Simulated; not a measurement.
The system is Cr(110).

The cell holds 7 atoms: 7 Cr. Its edges and angles: a = 2.494 Å, b = 2.494 Å, c = 30.219 Å, α = 90.0°, β = 90.0°, γ = 70.5°. Vacuum lies along c.

```
Cr
1.0
     2.03647   -1.44000    0.00000
     2.03647    1.44000    0.00000
     0.00000    0.00000   30.21881
Cr
7
Direct
  0.00000 0.00000 0.29783
  0.50000 0.50000 0.36522
  0.00000 0.00000 0.43261
  0.50000 0.50000 0.50000
  0.00000 0.00000 0.56739
  0.50000 0.50000 0.63478
  0.00000 0.00000 0.70217
```

Level of theory: plane-wave DFT, PBE, built-in PAW. Settings: metal Cr, face 110, setting PBE, built-in PAW (420 eV). The main runs have no spin polarisation; a magnetic state could lie lower and would change these results.

Running mean over 2.036 Å of the planar mean; the ramp of the sawtooth is left out.

Question: What does the calculation give for the electron's electrostatic potential energy less the Fermi level against z?

In the vacuum the potential turns flat, and its height over the Fermi level, 4.88 eV, is the work function of the face beside that plateau.

Table of electron's electrostatic potential energy less the Fermi level by z:

| z (Å) | electron's electrostatic potential energy less the Fermi level (eV) |
| --- | --- |
| 4 | 4.88 |
| 5 | 4.87 |
| 6 | 4.78 |
| 7 | 3.83 |
| 8 | -3.33 |
| 9 | -9.54 |
| 10 | -9.79 |
| 11 | -9.90 |
| 12 | -9.89 |
| 13 | -9.86 |
| 14 | -9.85 |
| 15 | -9.85 |
| 16 | -9.84 |
| 17 | -9.86 |
| 18 | -9.89 |
| 19 | -9.90 |
| 20 | -9.83 |
| 21 | -9.69 |
| 22 | -5.47 |
| 23 | 3.07 |
| 24 | 4.71 |
| 25 | 4.87 |
| 26 | 4.88 |
| 27 | 4.88 |

Measured cost of this study's runs, whether or not they are used above (Cr, 7 atoms, k-mesh 17×17×1), all on 2 threads of Arm Neoverse N1, shared host:

| run | level | cutoff | wall time |
| --- | --- | --- | --- |
| SCF | PBE | 420 eV | 3 min |
| SCF | LDA | 420 eV | 2.9 min |
| SCF | PBEsol | 420 eV | 3 min |
| SCF | RPBE | 420 eV | 2.9 min |
| SCF | r2SCAN | 500 eV | 5.8 min |
| SCF | PBE | 1230 eV | 18 min |
| SCF | PBE | 1278.9 eV | 11 min |
| SCF | LDA | 1278.9 eV | 11 min |
| relaxation of atoms | PBE | 420 eV | 8.5 min |

[Logs are printed without paths, hosts, clocks, repeated set-up lines and the standing remarks that a program may print on its own settings, such as how far it seeks lower states.]

[Hosts, paths, dates, database ids (printed as entryN), source tags and the programs' standing remarks are cut or masked in the printed files.]

[Maps of the electrostatic potential energy from the program leave out the sawtooth potential of an applied field or a dipole correction, so their vacuum need not be flat; planar profiles and work functions include it.]
